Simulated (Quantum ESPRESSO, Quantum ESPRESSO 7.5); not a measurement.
## 1T-NiCl2, 1 layer: parallel layout and speed

Wanted: time, iterations and memory of 1T-NiCl2, 1 layer by layout of ranks, pools and threads.

Method: plane-wave DFT, PBE, GBRV ultrasoft pseudopotentials, in Quantum ESPRESSO 7.5.

**1. Set-up**

The cell holds 3 atoms: 2 Cl and 1 Ni. Cell: a = 3.500 Å, b = 3.500 Å, c = 18.829 Å, α = 90.0°, β = 90.0°, γ = 120.0°. It derives from NiCl2. Vacuum lies along c.

**2. Self-consistent run: 4 ranks, 4 pools, 1 thread a rank**

The first run is the reference of the series.

Contents of c0.in:

```
&control
  prefix = 'c0'
  outdir = './out'
  pseudo_dir = './pseudo'
  calculation = 'scf'
  tprnfor = .true.
/
&system
  ibrav = 0
  nat = 3
  ntyp = 2
  ecutwfc = 40
  ecutrho = 200
  occupations = 'smearing'
  smearing = 'fd'
  degauss = 0.004
  assume_isolated = 'esm'
  esm_bc = 'bc1'
  nspin = 2
  starting_magnetization(2) = 0.33
/
&electrons
  conv_thr = 1e-07
  mixing_beta = 0.4
  electron_maxstep = 120
  mixing_mode = 'local-TF'
/
ATOMIC_SPECIES
  Cl  35.4500  cl_pbe_v1.4.uspp.F.UPF
  Ni  58.6934  ni_pbe_v1.4.uspp.F.UPF
CELL_PARAMETERS angstrom
  3.50000000000000 0.00000000000000 0.00000000000000
  -1.75000000000000 3.03108891324554 0.00000000000000
  0.00000000000000 0.00000000000000 18.82886923170211
ATOMIC_POSITIONS crystal
  Cl  0.666666666667 0.333333333333 -0.048565561989
  Ni  0.000000000000 0.000000000000 0.000000000000
  Cl  0.333333333333 0.666666666667 0.048565561989
K_POINTS automatic
  12 12 1 0 0 0
```

Run with:

```bash
$ OMP_NUM_THREADS=1 mpirun -n 4 pw.x -nk 4 -in c0.in > c0.out
```

Output:

```text
Program PWSCF v.7.5 starts
[citation notice left out]

     Parallel version (MPI & OpenMP), running on       4 processor cores
     Number of MPI processes:                 4
     Threads/MPI process:                     1

     MPI processes distributed on     1 nodes
[...]
Current dimensions of program PWSCF are:
     Max number of different atomic species (ntypx) = 10
     Max number of k-points (npk) =  40000
     Max angular momentum in pseudopotentials (lmaxx) =  4
     Message from routine setup:
     using ibrav=0 with symmetry is DISCOURAGED, use correct ibrav instead

     K-points division:     npool     =       4
     Subspace diagonalization in iterative solution of the eigenvalue problem:
     a serial algorithm will be used

     G-vector sticks info
     --------------------
     sticks:   dense  smooth     PW     G-vecs:    dense   smooth      PW
     Sum         595     475    151                64295    45965    7705

     Using Slab Decomposition

     bravais-lattice index     =            0
     lattice parameter (alat)  =       6.6140  a.u.
     unit-cell volume          =    1347.9928 (a.u.)^3
     number of atoms/cell      =            3
     number of atomic types    =            2
     number of electrons       =        32.00
     number of Kohn-Sham states=           20
     kinetic-energy cutoff     =      40.0000  Ry
     charge density cutoff     =     200.0000  Ry
     scf convergence threshold =      1.0E-07
     mixing beta               =       0.4000
     number of iterations used =            8  local-TF  mixing
     Exchange-correlation=  SLA  PW   PBX  PBC
                           (   1   4   3   4   0   0   0)

     Effective Screening Medium Method
     =================================
     Boundary Conditions: Vacuum-Slab-Vacuum
     total charge in unit cell        =   0.0000
     grid points for fit at edges     =        4

     celldm(1)=   6.614041  celldm(2)=   0.000000  celldm(3)=   0.000000
     celldm(4)=   0.000000  celldm(5)=   0.000000  celldm(6)=   0.000000

     crystal axes: (cart. coord. in units of alat)
               a(1) = (   1.000000   0.000000   0.000000 )
               a(2) = (  -0.500000   0.866025   0.000000 )
               a(3) = (   0.000000   0.000000   5.379677 )

     reciprocal axes: (cart. coord. in units 2 pi/alat)
               b(1) = (  1.000000  0.577350 -0.000000 )
               b(2) = (  0.000000  1.154701  0.000000 )
               b(3) = (  0.000000 -0.000000  0.185885 )

     PseudoPot. # 1 for Cl read from file:
     ./pseudo/cl_pbe_v1.4.uspp.F.UPF
     Pseudo is Ultrasoft + core correction, Zval =  7.0
     Generated by new atomic code, or converted to UPF format
     Using radial grid of  909 points,  6 beta functions with:
                l(1) =   0
                l(2) =   0
                l(3) =   1
                l(4) =   1
                l(5) =   2
                l(6) =   2
     Q(r) pseudized with  8 coefficients,  rinner =    1.300   1.300   1.300
                                                       1.300   1.300

     PseudoPot. # 2 for Ni read from file:
     ./pseudo/ni_pbe_v1.4.uspp.F.UPF
     Pseudo is Ultrasoft + core correction, Zval = 18.0
     Generated by new atomic code, or converted to UPF format
     Using radial grid of  865 points,  6 beta functions with:
                l(1) =   0
                l(2) =   0
                l(3) =   1
                l(4) =   1
                l(5) =   2
                l(6) =   2
     Q(r) pseudized with 10 coefficients,  rinner =    0.980   0.980   0.980
                                                       0.980   0.980

     atomic species   valence    mass     pseudopotential
     Cl                7.00    35.45000     Cl( 1.00)
     Ni               18.00    58.69340     Ni( 1.00)

     Starting magnetic structure
     atomic species   magnetization
     Cl              0.000
     Ni              0.330

     12 Sym. Ops., with inversion, found

   Cartesian axes

     site n.     atom                  positions (alat units)
         1        Cl     tau(   1) = (   0.5000000   0.2886751  -0.2612670  )
         2        Ni     tau(   2) = (   0.0000000   0.0000000   0.0000000  )
         3        Cl     tau(   3) = (  -0.0000000   0.5773503   0.2612670  )

     number of k points=    19  Fermi-Dirac smearing, width (Ry)=  0.0040
                       cart. coord. in units 2pi/alat
        k(    1) = (   0.0000000   0.0000000   0.0000000), wk =   0.0069444
        k(    2) = (   0.0000000   0.0962250   0.0000000), wk =   0.0416667
        k(    3) = (   0.0000000   0.1924501   0.0000000), wk =   0.0416667
        k(    4) = (   0.0000000   0.2886751   0.0000000), wk =   0.0416667
        k(    5) = (   0.0000000   0.3849002   0.0000000), wk =   0.0416667
        k(    6) = (   0.0000000   0.4811252   0.0000000), wk =   0.0416667
        k(    7) = (   0.0000000  -0.5773503   0.0000000), wk =   0.0208333
        k(    8) = (   0.0833333   0.1443376   0.0000000), wk =   0.0416667
        k(    9) = (   0.0833333   0.2405626   0.0000000), wk =   0.0833333
        k(   10) = (   0.0833333   0.3367877   0.0000000), wk =   0.0833333
[...]
k(   19) = (   0.3333333   0.5773503   0.0000000), wk =   0.0138889

     Dense  grid:    64295 G-vectors     FFT dimensions: (  30,  30, 162)

     Smooth grid:    45965 G-vectors     FFT dimensions: (  27,  27, 144)

     Estimated max dynamical RAM per process >     137.93 MB

     Estimated total dynamical RAM >     457.52 MB

     Check: negative core charge=   -0.000004
     Generating pointlists ...
     new r_m :   0.2614 (alat units)  1.7290 (a.u.) for type    1
     new r_m :   0.2614 (alat units)  1.7290 (a.u.) for type    2

     Initial potential from superposition of free atoms

     starting charge      30.0000, renormalised to      32.0000

     negative rho (up, down):  1.748E-02 1.703E-02
     Starting wfcs are   21 randomized atomic wfcs

     total cpu time spent up to now is        1.4 secs

     per-process dynamical memory:    70.5 Mb

     Self-consistent Calculation

     iteration #  1     ecut=    40.00 Ry     beta= 0.40
     Davidson diagonalization with overlap
     ethr =  1.00E-02,  avg # of iterations = 13.6

     negative rho (up, down):  4.714E-02 3.147E-02

     total cpu time spent up to now is        6.8 secs

     total energy              =    -406.35718898 Ry
     estimated scf accuracy    <      31.38197447 Ry

     total magnetization       =     0.78 Bohr mag/cell
[...]
estimated scf accuracy    <       0.00096927 Ry

     total magnetization       =     2.00 Bohr mag/cell
     absolute magnetization    =     2.06 Bohr mag/cell

     iteration # 10     ecut=    40.00 Ry     beta= 0.40
[...]
c_bands:  1 eigenvalues not converged
     c_bands:  1 eigenvalues not converged
     c_bands:  1 eigenvalues not converged
[...]
negative rho (up, down):  1.584E-02 1.542E-02

[...]
total energy              =    -409.88104668 Ry
     estimated scf accuracy    <       0.00062522 Ry

     total magnetization       =     2.00 Bohr mag/cell
     absolute magnetization    =     2.06 Bohr mag/cell

     iteration # 11     ecut=    40.00 Ry     beta= 0.40
[...]
c_bands:  1 eigenvalues not converged
     c_bands:  2 eigenvalues not converged
     c_bands:  1 eigenvalues not converged
     c_bands:  1 eigenvalues not converged
     c_bands:  1 eigenvalues not converged
     c_bands:  1 eigenvalues not converged
     c_bands:  3 eigenvalues not converged
     c_bands:  1 eigenvalues not converged
[...]
negative rho (up, down):  1.584E-02 1.552E-02

[...]
total energy              =    -409.88139861 Ry
     estimated scf accuracy    <       0.00007245 Ry

     total magnetization       =     2.00 Bohr mag/cell
     absolute magnetization    =     2.06 Bohr mag/cell

     iteration # 12     ecut=    40.00 Ry     beta= 0.40
[...]
c_bands:  1 eigenvalues not converged
     c_bands:  1 eigenvalues not converged
     c_bands:  3 eigenvalues not converged
[...]
negative rho (up, down):  1.578E-02 1.547E-02

[...]
total energy              =    -409.88141355 Ry
     estimated scf accuracy    <       0.00004747 Ry

     total magnetization       =     2.00 Bohr mag/cell
     absolute magnetization    =     2.06 Bohr mag/cell

     iteration # 13     ecut=    40.00 Ry     beta= 0.40
[...]
c_bands:  1 eigenvalues not converged
[...]
negative rho (up, down):  1.575E-02 1.543E-02

[...]
total energy              =    -409.88138799 Ry
     estimated scf accuracy    <       0.00002208 Ry

     total magnetization       =     2.00 Bohr mag/cell
     absolute magnetization    =     2.06 Bohr mag/cell

     iteration # 14     ecut=    40.00 Ry     beta= 0.40
[...]
c_bands:  1 eigenvalues not converged
[...]
negative rho (up, down):  1.579E-02 1.546E-02

[...]
total energy              =    -409.88142175 Ry
     estimated scf accuracy    <       0.00001419 Ry

     total magnetization       =     2.00 Bohr mag/cell
     absolute magnetization    =     2.06 Bohr mag/cell

     iteration # 15     ecut=    40.00 Ry     beta= 0.40
[...]
negative rho (up, down):  1.579E-02 1.546E-02

[...]
total energy              =    -409.88144226 Ry
     estimated scf accuracy    <       0.00000109 Ry

     total magnetization       =     2.00 Bohr mag/cell
     absolute magnetization    =     2.06 Bohr mag/cell

     iteration # 16     ecut=    40.00 Ry     beta= 0.40
[...]
c_bands:  1 eigenvalues not converged
[...]
negative rho (up, down):  1.578E-02 1.545E-02

[...]
total energy              =    -409.88143275 Ry
     estimated scf accuracy    <       0.00000017 Ry

     total magnetization       =     2.00 Bohr mag/cell
     absolute magnetization    =     2.06 Bohr mag/cell

     iteration # 17     ecut=    40.00 Ry     beta= 0.40
[...]
negative rho (up, down):  1.577E-02 1.544E-02

[...]
total energy              =    -409.88141753 Ry
     estimated scf accuracy    <       0.00000014 Ry

     total magnetization       =     2.00 Bohr mag/cell
     absolute magnetization    =     2.06 Bohr mag/cell

     iteration # 18     ecut=    40.00 Ry     beta= 0.40
[...]
negative rho (up, down):  1.577E-02 1.543E-02

[...]
total energy              =    -409.88140926 Ry
     estimated scf accuracy    <       0.00000017 Ry

     total magnetization       =     2.00 Bohr mag/cell
     absolute magnetization    =     2.06 Bohr mag/cell

     iteration # 19     ecut=    40.00 Ry     beta= 0.40
[...]
negative rho (up, down):  1.577E-02 1.543E-02

     Magnetic moment per site  (integrated on atomic sphere of radius R)
     atom   1 (R=0.261)  charge=  4.8042  magn=  0.2481
     atom   2 (R=0.261)  charge= 16.0822  magn=  1.3502
     atom   3 (R=0.261)  charge=  4.8042  magn=  0.2481

[...]
End of self-consistent calculation

 ------ SPIN UP ------------

          k = 0.0000 0.0000 0.0000 (  5795 PWs)   bands (ev):

  -110.2652 -70.8343 -70.8343 -70.2844 -23.7562 -20.9660 -12.1738 -12.1738
   -11.4859  -8.5413  -8.5413  -8.4791  -8.4791  -8.3240  -7.2281  -5.8270
    -5.8270  -1.1279  -0.5749  -0.2699

          k = 0.0000 0.0962 0.0000 (  5813 PWs)   bands (ev):

  -110.2652 -70.8345 -70.8344 -70.2844 -23.6898 -20.9839 -12.2220 -12.1379
   -11.4595  -9.1085  -8.9375  -8.3961  -8.1727  -8.0295  -7.2181  -5.9755
    -5.8522  -0.9306  -0.4662  -0.1282

          k = 0.0000 0.1925 0.0000 (  5791 PWs)   bands (ev):

  -110.2652 -70.8350 -70.8345 -70.2844 -23.4972 -21.0407 -12.3418 -12.0314
   -11.4377  -9.8264  -9.3912  -8.3862  -8.0037  -7.6406  -7.3077  -6.3403
    -5.8734  -0.4707  -0.1803   0.2813

          k = 0.0000 0.2887 0.0000 (  5774 PWs)   bands (ev):

  -110.2651 -70.8358 -70.8347 -70.2843 -23.1992 -21.1448 -12.5325 -11.8587
   -11.5943 -10.2071  -9.8373  -8.4229  -8.0273  -7.5828  -7.3397  -6.6489
    -5.8185  -0.2365   0.2684   0.2904

          k = 0.0000 0.3849 0.0000 (  5738 PWs)   bands (ev):

  -110.2651 -70.8365 -70.8348 -70.2842 -22.8335 -21.3051 -12.8875 -11.7762
   -11.6264 -10.2585 -10.1503  -8.5569  -8.1620  -7.8720  -7.4930  -6.5352
    -5.7103  -0.4333   0.6484   1.0296

          k = 0.0000 0.4811 0.0000 (  5746 PWs)   bands (ev):

  -110.2651 -70.8371 -70.8349 -70.2841 -22.4658 -21.5138 -13.2734 -11.7647
   -11.3449 -10.6483 -10.0397  -8.6547  -8.2935  -8.0175  -7.8585  -6.3126
    -5.6167  -0.5486   0.9681   1.9062

[...]
the Fermi energy is    -5.3622 ev

!    total energy              =    -409.88140714 Ry
     estimated scf accuracy    <       0.00000001 Ry
     smearing contrib. (-TS)   =      -0.00005342 Ry
     internal energy E=F+TS    =    -409.88135372 Ry

     The total energy is F=E-TS. E is the sum of the following terms:
     one-electron contribution =     291.87997226 Ry
     hartree contribution      =    -148.98030894 Ry
     xc contribution           =     -54.75925498 Ry
     ewald contribution        =    -498.02176207 Ry

     total magnetization       =     2.00 Bohr mag/cell
     absolute magnetization    =     2.06 Bohr mag/cell

     convergence has been achieved in  19 iterations

     negative rho (up, down):  1.577E-02 1.543E-02

     Forces acting on atoms (cartesian axes, Ry/au):

     atom    1 type  1   force =     0.00000000    0.00000000   -0.17103145
     atom    2 type  2   force =     0.00000000    0.00000000    0.00000000
     atom    3 type  1   force =     0.00000000    0.00000000    0.17103145

     Total force =     0.241875     Total SCF correction =     0.000267

[...]
=------------------------------------------------------------------------------=
   JOB DONE.
=------------------------------------------------------------------------------=
```

Elapsed: 77 s, on 4 MPI ranks of Arm Neoverse V1, shared host; peak memory 0.64 GiB.

This step gave:

| Item | Value |
| --- | --- |
| free energy | -5576.7206 eV |
| energy at zero smearing | -5576.7203 eV |
| Fermi energy | -5.362 eV |
| magnetization | 2 μB |
| absolute magnetization | 2.06 μB |
| site moments | 0.2481, 1.350, 0.2481 μB |
| vacuum line at the lower end of the cell, over the Fermi level | 5.362 eV |
| vacuum line at the upper end of the cell, over the Fermi level | 5.362 eV |

Electrostatic potential energy of an electron; zero at the Fermi level. Table of potential energy, planar mean by z:

z (Å), potential energy, planar mean (eV) and a bar from the least value:
```
     -9.0        5.4 ##############################
     -8.5        5.4 ##############################
     -8.0        5.4 ##############################
     -7.5        5.4 ##############################
     -7.0        5.4 ##############################
     -6.5        5.4 ##############################
     -6.0        5.4 ##############################
     -5.5        5.4 ##############################
     -5.0        5.4 ##############################
     -4.5        5.4 ##############################
     -4.0        5.4 ##############################
     -3.5        5.4 ##############################
     -3.0        5.3 ##############################
     -2.5        5.1 ##############################
     -2.0        4.1 ############################
     -1.5       -0.9 #####################
     -1.0      -13.3 ##
     -0.5      -12.5 ###
      0.0      -14.5 
      0.5      -12.5 ###
      1.0      -13.3 ##
      1.5       -0.9 #####################
      2.0        4.1 ############################
      2.5        5.1 ##############################
      3.0        5.3 ##############################
      3.5        5.4 ##############################
      4.0        5.4 ##############################
      4.5        5.4 ##############################
      5.0        5.4 ##############################
      5.5        5.4 ##############################
      6.0        5.4 ##############################
      6.5        5.4 ##############################
      7.0        5.4 ##############################
      7.5        5.4 ##############################
      8.0        5.4 ##############################
      8.5        5.4 ##############################
      9.0        5.4 ##############################
```

The program's own clock; routines nest. Time by routine:

```csv
routine,wall time (s),calls
PWSCF,76.58,1
electrons,74.64,1
c_bands,55.45,19
cegterg,49.32,190
h_psi,37.8,2298
fftw,34.17,34436
vloc_psi,32.69,2298
sum_band,8.79,19
mix_rho,5.67,19
ffts,3.51,2292
calbec,3.01,2528
newd,2.64,20
add_vuspsi,2.57,2298
s_psi,2.45,2298
```

The vacuum levels are read from the outermost 0.7 Å of the cell on either side.

The run needed 19 iterations to bring the estimated error under 1e-07 Ry; the largest force on any atom, held or free, is 4.40 eV/Å, so this geometry is far from relaxed and its levels are not those of the real material. The cell keeps a moment of 2.0 μB.

Inside the slab this potential holds the local part of the pseudopotentials, which can be repulsive at the nuclei; only its value in the vacuum has a meaning of its own.

[end of part 1 of 4]

[Logs are printed without paths, hosts, clocks, repeated set-up lines and the standing remarks that a program may print on its own settings, such as how far it seeks lower states.]

[Hosts, paths, dates, database ids (printed as entryN), source tags and the programs' standing remarks are cut or masked in the printed files.]

[Maps of the electrostatic potential energy from the unnamed code leave out the sawtooth potential of an applied field or a dipole correction, so their vacuum need not be flat; planar profiles and work functions include it.]
